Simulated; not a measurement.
Some values are withheld and marked by numbers in brackets.

```json
{"subject": "The 1T-PtSSe bilayer (AA) under a gate", "lattice_ang": [[3.6466, 0.0, 0.0], [-1.8233, 3.1581, 0.0], [0.0, 0.0, 44.6968]], "atoms": [["Se", 0.6667, 0.3333, 0.4173], ["Pt", 1.0, 0.0, 0.4475], ["S", 0.3333, 0.6667, 0.4741], ["Se", 0.6667, 0.3333, 0.5261], ["Pt", 1.0, 0.0, 0.5555], ["S", 0.3333, 0.6667, 0.5827]], "method": "plane-wave DFT, PBE-D3(BJ), built-in PAW (and 2 further levels or steps)", "program": "unnamed code", "settings_of_one_run": "cutoff 420 eV, 48×48×1 k-mesh, Fermi-Dirac occupations, smearing width 0.02585 eV, 2 layers, stack 1T-PtSSe bilayer (AA), gates one, above, added electrons 0, PAW set soft 2, distance from the layer to a gate 5 Å", "cost": "12 runs, 64 min in all on 4 threads of Arm Neoverse V1, shared host (the runs of this entry)", "notes": "The program’s warnings: xc potential rough in thin density. Spin-orbit coupling is left out, which matters for the bands of elements this heavy.", "results": {"gap_with_uncharged_gates": "0.346 eV", "gate_voltage_at_10x1e13_holes_per_cm2": "[1]", "gate_voltage_at_10x1e13_electrons_per_cm2": "+7.51 V", "total_capacitance_near_8x1e13_holes_per_cm2": "2.08 µF/cm²"}}
```

Q: Give the missing entries.

[1] gate voltage at 10×10¹³ holes per cm² (1T-PtSSe bilayer, AA): -7.81 V. Putting 10×10¹³ holes per cm² on the layer takes -7.81 V on the gate; how far the Fermi level moves against the bands is taken for single layers without spin and with an even electron count alone.

[Logs are printed without paths, hosts, clocks, repeated set-up lines and the standing remarks that a program may print on its own settings, such as how far it seeks lower states.]

[Hosts, paths, dates, database ids (printed as entryN), source tags and the programs' standing remarks are cut or masked in the printed files.]

[Maps of the electrostatic potential energy from the program leave out the sawtooth potential of an applied field or a dipole correction, so their vacuum need not be flat; planar profiles and work functions include it.]
